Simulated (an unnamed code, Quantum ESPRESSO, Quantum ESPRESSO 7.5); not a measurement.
## honeycomb InAs, 1 layer: simulated STM images

Wanted: constant-height and constant-current maps of honeycomb InAs, 1 layer.

Method: plane-wave DFT, PBE, GBRV ultrasoft pseudopotentials (geometry and cross-check by the unnamed code with PAW datasets; geometry under PBE), in Quantum ESPRESSO 7.5.

Most raw output is cut from this account.

## 1. Starting point

The cell holds 2 atoms: 1 As and 1 In. Its edges and angles: a = 4.360 Å, b = 4.360 Å, c = 16.660 Å, α = 90.0°, β = 90.0°, γ = 120.0°. It derives from InAs. Vacuum lies along c.

This sheet is a model structure: its symmetry is held, and its stability is not tested here.

## 2. Relaxation with the unnamed code

A relaxation in the unnamed code fixes the structure of this slab for the runs on it.

The input, input.yaml:

```yaml
crystal:
  lattice:
    - [4.36, 0.0, 0.0]
    - [-2.18, 3.7758707605, 0.0]
    - [0.0, 0.0, 16.66]
  atoms:
    - { symbol: As, position: [0.6666666667, 0.3333333333, 0.4801920768] }
    - { symbol: In, position: [0.3333333333, 0.6666666667, 0.5198079232] }
kpoints:
  mp_grid: { grid: [6, 6, 1] }
hamiltonian:
  xc: pbe
scf:
  occupations: { method: fermi_dirac, width: 0.05 }
  convergence: { dr2_threshold: 1.0e-08 }
relax:
  f_tol: 0.02
output:
  write_potential: true
  write_density: true
  volumetric_format: npy
```

Launch:

```
dft run input.yaml --threads 2 --pin off --max-ram 4096MiB --backend cpu --events-out ev --progress --plain --runs-dir out
```

It took 4.7 s on 2 threads of Arm Neoverse N1, shared host; peak memory 0.43 GiB.

The forces lay under the threshold from the start, so no ionic step was taken.

Read from the output:

```
free energy         : -10453.6568 eV
Fermi energy        : -2.102 eV
gap by band count   : 0.7922 eV
symmetry operations : 6
```

## 3. SCF with pw.x

The faces differ, yet the run goes without a dipole correction: the window maps sit close to the surface, but its vacuum levels are no clean work functions.

Level of this step: plane-wave DFT, PBE, GBRV ultrasoft pseudopotentials (Quantum ESPRESSO 7.5).

The input, scf.in:

```
&control
  prefix = 'scf'
  outdir = './out'
  pseudo_dir = './pseudo'
  calculation = 'scf'
  tprnfor = .true.
/
&system
  ibrav = 0
  nat = 2
  ntyp = 2
  ecutwfc = 40
  ecutrho = 200
  occupations = 'smearing'
  smearing = 'gaussian'
  degauss = 0.01
/
&electrons
  conv_thr = 1e-07
  mixing_beta = 0.4
  electron_maxstep = 120
  mixing_mode = 'local-TF'
/
ATOMIC_SPECIES
  As  74.9216  as_pbe_v1.uspp.F.UPF
  In  114.8180  in_pbe_v1.4.uspp.F.UPF
CELL_PARAMETERS angstrom
  4.35999999999991 0.00000000000000 0.00000000000000
  -2.17999999999996 3.77587076050008 0.00000000000000
  0.00000000000000 0.00000000000000 16.66000000000000
ATOMIC_POSITIONS crystal
  As  0.666666666667 0.333333333333 0.480192076800
  In  0.333333333333 0.666666666667 0.519807923200
K_POINTS automatic
  6 6 1 0 0 0
```

Launch:

```
OMP_NUM_THREADS=1 mpirun -n 2 pw.x -nk 2 -in scf.in > scf.out
```

Hardware: 2 MPI ranks.

Numbers from this step:

```
free energy  : -2363.6390 eV
Fermi energy : -2.369 eV
```

Routines nest. By routine:

```csv
routine,calls
PWSCF,1
electrons,1
c_bands,15
cegterg,60
h_psi,432
fftw,5496
vloc_psi,432
mix_rho,15
sum_band,15
newd,16
ffts,1753
v_of_rho,16
init_run,1
fft,217
```

## 4. Potential by pp.x

The electrostatic potential (plot_num = 11) is written and averaged over planes.

The input, pot.in:

```
&inputpp
  prefix = 'scf'
  outdir = './out'
  filplot = 'pot.dat'
  plot_num = 11
/
```

Launch:

```
OMP_NUM_THREADS=1 mpirun -n 2 pp.x -in pot.in > pot.out
```

Numbers from this step:

- slope of the potential above: 0.06955 eV/Å
- upper vacuum line continued to the top atoms, over the Fermi level: 4.063 eV
- slope of the potential below: 0.06940 eV/Å
- lower vacuum line continued to the bottom atoms, over the Fermi level: 5.175 eV

Electrostatic potential energy of an electron; zero at the Fermi level, which the smearing puts inside the gap. Table of potential energy, planar mean by z:

z (Å), potential energy, planar mean (eV) and a bar from the least value:
```
      0.0        4.6 #################
      0.5        4.7 #################
      1.0        4.7 #################
      1.5        4.7 #################
      2.0        4.8 #################
      2.5        4.8 #################
      3.0        4.8 #################
      3.5        4.9 #################
      4.0        4.9 #################
      4.5        4.9 #################
      5.0        5.0 #################
      5.5        5.0 #################
      6.0        4.9 #################
      6.5        4.5 ################
      7.0        2.8 ##############
      7.5        3.1 ##############
      8.0       13.7 ##############################
      8.5       -6.2 #
      9.0       -6.5 
      9.5        0.2 ##########
     10.0        3.2 ##############
     10.5        3.9 ###############
     11.0        4.2 ################
     11.5        4.2 ################
     12.0        4.3 ################
     12.5        4.3 ################
     13.0        4.4 ################
     13.5        4.4 ################
     14.0        4.4 ################
     14.5        4.5 ################
     15.0        4.5 ################
     15.5        4.5 ################
     16.0        4.6 ################
     16.5        4.6 #################
```

The vacuum slopes by 70 meV/Å, alike on both sides: the field of the images of an uncorrected polar slab, so these levels are no clean work functions.

## 5. Denser mesh at fixed density

An energy window needs more k-points and empty bands than the ground state, and tightly converged tails in the vacuum.

nscf.in is the input of step 3 with these lines changed:

```diff
@@ -1,7 +1,6 @@
 &control
-  prefix = 'scf'
+  prefix = 'nscf'
   outdir = './out'
   pseudo_dir = './pseudo'
-  calculation = 'scf'
-  tprnfor = .true.
+  calculation = 'nscf'
 /
@@ -16,5 +15,6 @@
   degauss = 0.01
+  nbnd = 16
 /
 &electrons
-  conv_thr = 1e-07
+  conv_thr = 1e-09
   mixing_beta = 0.4
@@ -22,2 +22,3 @@
   mixing_mode = 'local-TF'
+  diago_full_acc = .true.
 /
@@ -34,2 +35,2 @@
 K_POINTS automatic
-  6 6 1 0 0 0
+  18 18 1 0 0 0
```

Launch:

```
cp -r out/scf.save out/nscf.save
cp out/scf.xml out/nscf.xml
OMP_NUM_THREADS=1 mpirun -n 2 pw.x -nk 1 -in nscf.in > nscf.out
```

Read from the output:

- Fermi energy: -2.364 eV

Routines nest. By routine:

```csv
routine,calls
PWSCF,1
electrons,1
c_bands,1
cegterg,138
h_psi,2588
vloc_psi,2588
fftw,49544
h_psi:calbec,2588
calbec,2588
add_vuspsi,2588
s_psi,2588
cdiaghg,2450
init_run,1
g_psi,2413
```

## 6. States from -1 to 0 eV

plot_num = 10 sums |ψ|² between emin and emax. In the Tersoff-Hamann picture the current is taken as proportional to this sum, best at low bias; filled states show at negative sample bias.

The input, ildos0.in:

```
&inputpp
  prefix = 'nscf'
  outdir = './out'
  filplot = 'ildos0.dat'
  plot_num = 10
  emin = -3.3638
  emax = -2.3638
/
```

Launch:

```
OMP_NUM_THREADS=1 mpirun -n 2 pp.x -in ildos0.in > ildos0.out
```

Hardware: 2 MPI ranks.

Read from the output:

| Item | Value |
| --- | --- |
| corrugation, -1 to 0 eV, current set at 3.5 Å | 0.7837 Å |
| decay constant κ of the states from -1 to 0 eV (the density falls as exp(−2κz)) | 1.283 Å⁻¹ |

Window -1 to 0 eV. Table of planar mean of the window's density by height over the top atom:

```csv
height over the top atom (Å),planar mean of the window's density (e/Å³)
1.50,0.00515
1.70,0.00337
1.90,0.00215
2.10,0.00135
2.30,8.4e-4
2.50,5.2e-4
2.70,3.2e-4
2.90,1.9e-4
3.10,1.2e-4
3.30,6.9e-5
3.50,4.1e-5
3.70,2.4e-5
3.90,1.4e-5
4.10,8.4e-6
4.30,4.9e-6
4.50,2.9e-6
4.70,1.7e-6
4.90,1.0e-6
```

Density over a1 and a2. Window -1 to 0 eV about the Fermi level; constant height, 2.5 Å over the top atom.

Ten even steps from '_' (0.96 × 1e-4 e/Å³) to '@' (8.72 × 1e-4 e/Å³), each cell a mean:
```
________....::--====++****########**++++==----::....________
______....::----==++++****####******++====--::::....________
__....::::----==++++****######****++++==----::::....________
....::::----==++++****######******++====----::::............
::::----====++++****########******++====----::::::::::::::::
----====++++******##########******++++====------------------
====++++******##############******++++++====================
++++********################********++++++++++++++++++++++++
********######################******************************
############################################################
######********************############%%%%%%%%%%%%%%%%######
####**********************########%%%%%%%%@@@@@@%%%%%%%%####
******++++++++++++++++****####%%%%%%@@@@@@@@@@@@@@%%%%%%####
**++++============++++****####%%%%@@@@@@@@@@@@@@@@%%%%####**
++====--------======++++**####%%%%@@@@@@@@@@@@@@%%%%##****++
------::::::------==++++**####%%@@@@@@@@@@@@@@%%%%##**++++==
::::::::::::::::--====++**####%%@@@@@@@@@@%%%%####**++====--
............::::--====++**####%%%%@@@@@@%%%%##**++++==--::::
..______......::--====++**####%%%%%%%%%%####**++====--::::..
__________....::--====++**####%%%%%%######**++==----::....__
__________....::--==++++**############****++==--::::....____
__________..::::--==++++**##########****++==----::....______
```
Columns: a1 from 0 to 0.975; rows upwards: a2 from 0 to 0.975.

Density over a1 and a2. Window -1 to 0 eV about the Fermi level; constant height, 3.5 Å over the top atom.

Values in units of 1e-5 e/Å³, 12 rows by 16 columns, each cell a mean:
```
1.4 1.6 2.2 2.8 3.5 4.2 4.7 4.9 4.9 4.5 3.9 3.2 2.5 1.9 1.5 1.3
2.0 2.3 2.8 3.4 4.0 4.5 4.7 4.7 4.5 4.1 3.6 3.0 2.4 2.0 1.8 1.7
2.8 3.1 3.6 4.0 4.4 4.8 4.8 4.7 4.4 4.0 3.5 3.1 2.8 2.5 2.4 2.6
3.8 4.0 4.3 4.6 4.8 4.9 4.8 4.7 4.5 4.2 3.9 3.7 3.6 3.5 3.6 3.6
4.7 4.7 4.7 4.8 4.8 4.9 4.8 4.7 4.7 4.7 4.6 4.6 4.6 4.6 4.6 4.6
5.0 4.8 4.7 4.7 4.6 4.7 4.7 4.8 5.1 5.2 5.4 5.5 5.5 5.5 5.3 5.2
4.9 4.6 4.2 4.2 4.2 4.4 4.7 5.1 5.5 5.9 6.1 6.3 6.2 5.9 5.7 5.3
4.3 3.8 3.6 3.6 3.7 4.1 4.7 5.3 5.8 6.2 6.6 6.6 6.3 5.9 5.3 4.8
3.3 2.9 2.8 3.0 3.3 4.0 4.7 5.4 6.0 6.4 6.6 6.4 5.9 5.2 4.6 3.9
2.3 2.1 2.2 2.5 3.2 3.9 4.7 5.4 5.9 6.1 6.1 5.7 5.0 4.3 3.5 2.8
1.6 1.6 1.9 2.3 3.1 3.9 4.6 5.3 5.6 5.7 5.3 4.8 4.0 3.3 2.4 1.9
1.2 1.4 1.8 2.4 3.2 4.0 4.7 5.1 5.3 5.1 4.6 3.9 3.1 2.4 1.7 1.4
```
Columns: a1 from 0 to 0.975; rows upwards: a2 from 0 to 0.975.

Tip height over the top atom over a1 and a2. Window -1 to 0 eV about the Fermi level; constant current, set by the mean density at 3.5 Å.

Ten even steps from '0' (2.92 Å) to '9' (3.68 Å), each cell a mean:
```
001234566778888888877655432100
112345567778888888776654332111
233455667788888887766554332222
444566677888888877766554433333
556667778888888877766655544445
666777788888888877776666555556
777778888888888877777776666677
778888888888888888777777777777
888888888888888888888888888888
888888888888888888888888888888
888888888888888888999999999988
888877777788888899999999999998
887777777778888999999999999988
877777677778889999999999999888
776666666777889999999999999887
665555566777889999999999988877
554444556777889999999998887766
443334456677889999999998877655
322233456677889999999888766543
111223456677889999988877655432
000123456777888998888776544221
000123456778888888887765443110
```
Columns: a1 from 0 to 0.975; rows upwards: a2 from 0 to 0.975.

Density of the states in the window in the ca plane at fractional y = 0.333, with atoms of As within 0.2 Å of it.

Ten steps, logarithmic in the rise over the least value, from '0' (0.00 Å⁻³) to '9' (0.29 Å⁻³), each cell a mean:
```
00000000000000012345555554321000000000000000
00000000000000013467756665321000000000000000
00000000000000023578775775421000000000000000
00000000000000024688795775421000000000000000
00000000000000023578756775421000000000000000
00000000000000013467766664321000000000000000
00000000000000011345555554311000000000000000
00000000000000001123333443210000000000000000
00000000000000000111223332210000000000000000
00000000000000000112223333210000000000000000
00000000000000001223334443210000000000000000
```
Columns run along c (16.7 Å), rows up along a (4.4 Å). Atoms in or near the plane, at fractional coordinates: As at (0.48, 0.67).

Shared out to the nearest atoms, the density of the states in the window (by size) has 76 % on As; its largest share on one atom is 76 % (As1), and it takes 2 of the 2 atoms to pass 80 %.

## 7. Image for the window 0 to 1 eV

The input, ildos1.in:

```
&inputpp
  prefix = 'nscf'
  outdir = './out'
  filplot = 'ildos1.dat'
  plot_num = 10
  emin = -2.3638
  emax = -1.3638
/
```

Launch:

```
OMP_NUM_THREADS=1 mpirun -n 2 pp.x -in ildos1.in > ildos1.out
```

This step gave:

| Quantity | Value |
| --- | --- |
| corrugation, 0 to 1 eV, current set at 3.5 Å | 1.912 Å |
| decay constant κ of the states from 0 to 1 eV (the density falls as exp(−2κz)) | 0.9128 Å⁻¹ |

Window 0 to 1 eV. Planar mean of the window's density against height over the top atom:

```csv
height over the top atom (Å),planar mean of the window's density (e/Å³)
1.50,5.6e-5
1.70,3.4e-5
1.90,2.1e-5
2.10,1.3e-5
2.30,8.5e-6
2.50,5.7e-6
2.70,3.9e-6
2.90,2.7e-6
3.10,1.8e-6
3.30,1.3e-6
3.50,8.9e-7
3.70,6.2e-7
3.90,4.3e-7
4.10,3.1e-7
4.30,2.1e-7
4.50,1.5e-7
4.70,9.5e-8
4.90,6.2e-8
```

Density over a1 and a2. Window 0 to 1 eV about the Fermi level; constant height, 2.5 Å over the top atom.

Ten even steps from '0' (0.01 × 1e-5 e/Å³) to '9' (2.12 × 1e-5 e/Å³), each cell a mean:
```
111122222222222222222222221111
112222233334444444333222221111
122223344455555554443322221111
122233455666776665443322111111
122344567788887765543222111111
223345678899988765433211111111
223456789999987654322111000011
223456889999887543221100000011
223567889998765432111000000011
223567888887654321100000000001
223556777766543210000000000001
223456666554321100000000000001
223445555433211000000000000001
223344443322100000000000000001
223333332211000000000000000011
222233222110000000000000000011
122222211100000000000000000011
122221111000000000000000000111
121111111000000000000000001111
111111111000000000000000111111
111111111111110010111111111111
111111111111111111111111111111
```
Columns: a1 from 0 to 0.975; rows upwards: a2 from 0 to 0.975.

Density over a1 and a2. Window 0 to 1 eV about the Fermi level; constant height, 3.5 Å over the top atom.

Values in units of 1e-6 e/Å³, 12 rows by 16 columns, each cell a mean:
```
0.8 0.9 0.8 0.9 1.0 1.1 1.0 1.1 1.0 1.1 1.0 0.9 0.9 0.9 0.8 0.8
0.8 0.9 1.0 1.1 1.3 1.4 1.4 1.4 1.4 1.3 1.1 1.0 1.0 0.8 0.8 0.8
0.9 1.0 1.2 1.4 1.5 1.5 1.6 1.5 1.5 1.4 1.1 0.9 0.9 0.8 0.8 0.8
0.9 1.2 1.3 1.4 1.7 1.7 1.7 1.5 1.4 1.3 1.0 0.8 0.7 0.6 0.6 0.7
0.9 1.2 1.5 1.5 1.7 1.7 1.6 1.5 1.2 1.0 0.8 0.7 0.6 0.6 0.6 0.8
0.9 1.2 1.5 1.4 1.6 1.5 1.4 1.2 0.9 0.7 0.6 0.5 0.4 0.5 0.6 0.7
0.9 1.2 1.3 1.4 1.3 1.3 1.0 0.8 0.7 0.5 0.4 0.3 0.3 0.4 0.6 0.7
0.9 1.1 1.2 1.2 1.1 0.9 0.8 0.6 0.5 0.3 0.2 0.2 0.3 0.4 0.6 0.8
0.9 1.0 1.0 0.9 0.9 0.7 0.6 0.5 0.4 0.2 0.2 0.2 0.4 0.5 0.6 0.7
0.8 0.9 0.9 0.9 0.7 0.6 0.6 0.5 0.4 0.4 0.4 0.4 0.5 0.6 0.6 0.8
0.8 0.8 0.8 0.8 0.7 0.6 0.6 0.6 0.6 0.6 0.6 0.6 0.6 0.7 0.8 0.8
0.8 0.8 0.8 0.9 0.8 0.8 0.8 0.8 0.8 0.8 0.8 0.8 0.8 0.8 0.8 0.8
```
Columns: a1 from 0 to 0.975; rows upwards: a2 from 0 to 0.975.

Tip height over the top atom over a1 and a2. Window 0 to 1 eV about the Fermi level; constant current, set by the mean density at 3.5 Å.

Ten even steps from '0' (2.07 Å) to '9' (3.83 Å), each cell a mean:
```
787778888888888888888888777887
778888888888888888888888887777
778888899899999998999888877777
788888889999999999888888777777
888898999999999999899888777777
888899999999999999988888777777
888899999999999998888777666777
888999999999999998887766666677
888999999999999988876653445667
888899999999998887765300025667
888999999999988877640000003677
888899999998888764000111000667
888899999888877620011111000677
788998899888766300111111003677
888888888877652001111111004667
888888888776530011111110025677
888888887766300011111100036677
778887777666300000000001566777
778777777666542100011445667777
787777777766656544566666777777
787877777777777767777777777787
777777788777777777778778777777
```
Columns: a1 from 0 to 0.975; rows upwards: a2 from 0 to 0.975.

## 8. Image for the window -0.3 to 0 eV

The input, ildos2.in:

```
&inputpp
  prefix = 'nscf'
  outdir = './out'
  filplot = 'ildos2.dat'
  plot_num = 10
  emin = -2.6638
  emax = -2.3638
/
```

Launch:

```
OMP_NUM_THREADS=1 mpirun -n 2 pp.x -in ildos2.in > ildos2.out
```

Window -0.3 to 0 eV. The planar mean of the window's density stays at 0 e/Å³ for height over the top atom from 1.5 to 4.9 Å.

The density is 0 e/Å³ all over the map of a1 and a2.

## 9. Image for the window 0 to 2.2 eV

The input, ildos3.in:

```
&inputpp
  prefix = 'nscf'
  outdir = './out'
  filplot = 'ildos3.dat'
  plot_num = 10
  emin = -2.3638
  emax = -0.1638
/
```

Launch:

```
OMP_NUM_THREADS=1 mpirun -n 2 pp.x -in ildos3.in > ildos3.out
```

Read from the output:

| Quantity | Value |
| --- | --- |
| corrugation, 0 to 2.2 eV, current set at 3.5 Å | 2.269 Å |
| decay constant κ of the states from 0 to 2.2 eV (the density falls as exp(−2κz)) | 0.9361 Å⁻¹ |

Window 0 to 2.2 eV. Planar mean of the window's density against height over the top atom:

```csv
height over the top atom (Å),planar mean of the window's density (e/Å³)
1.50,0.0209
1.70,0.0155
1.90,0.0112
2.10,0.00798
2.30,0.00560
2.50,0.00391
2.70,0.00272
2.90,0.00188
3.10,0.00130
3.30,8.9e-4
3.50,6.1e-4
3.70,4.2e-4
3.90,2.9e-4
4.10,2.0e-4
4.30,1.3e-4
4.50,9.1e-5
4.70,6.2e-5
4.90,4.2e-5
```

(Part 1 of 2 ends here.)

[Logs are printed without paths, hosts, clocks, repeated set-up lines and the standing remarks that a program may print on its own settings, such as how far it seeks lower states.]

[Hosts, paths, dates, database ids (printed as entryN), source tags and the programs' standing remarks are cut or masked in the printed files.]

[Maps of the electrostatic potential energy from the unnamed code leave out the sawtooth potential of an applied field or a dipole correction, so their vacuum need not be flat; planar profiles and work functions include it.]
